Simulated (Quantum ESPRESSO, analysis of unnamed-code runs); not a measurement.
Computed results, one entry a study. Some values are withheld and marked by numbers in brackets.

## BN (F-43m):V_B-H1 (−2), modes by finite differences (Quantum ESPRESSO)

The cell holds 64 atoms: 31 B, 32 N and 1 H. Cell: a = 7.249 Å, b = 7.249 Å, c = 7.249 Å, α = 90.0°, β = 90.0°, γ = 90.0°. It derives from BN. Nearest the centre at fractional (0.500, 0.500, 0.500): H64 at 0.59 Å, N8 at 1.65 Å, N53 at 1.70 Å, N31 at 1.70 Å, N46 at 1.71 Å, B59 at 2.52 Å, B57 at 2.52 Å, B58 at 2.53 Å. The cell carries charge −2.

- method: Quantum ESPRESSO plane-wave DFT, PBE, GBRV 1.5 PBE potentials; relaxation of all atoms of a defect supercell at fixed charge in a uniform background (and 2 further levels or steps)
- program: Quantum ESPRESSO 7.5 and analysis of the unnamed code runs 0.2.0
- settings of one run: cutoff 612.256 eV, 136 bands, valence N: 5.0, H: 1.0, B: 3.0 e, potential kinds N: us, H: us, B: us
- cost: 31 runs, 2.9 min in all on 4 MPI ranks of AMD EPYC 9R45 (Zen 5), shared host (the runs of this entry)
- notes: The cell carries charge −2 in a uniform background. Limits: harmonic modes at zero temperature, one cell at the zone centre, and PBE’s own bond lengths, which move frequencies by a few per cent; hydrogen in a bridge or a short hydrogen bond is strongly anharmonic, and modes on the outer displaced atoms depend on the cut.
- atoms displaced: 5
- highest modes: [1]
- highest mode lies on: H64, share 0.93

**Question.** What are the withheld values?

[1] highest modes (B31HN32 (V_B-H1)): 2898, 1191, 1188, 936 (2 modes) cm⁻¹. The highest mode lies at 2898 cm⁻¹, with a share of 0.93 on H64.

[Hosts, paths, dates, database ids (printed as entryN), source tags and the programs' standing remarks are cut or masked in the printed files.]
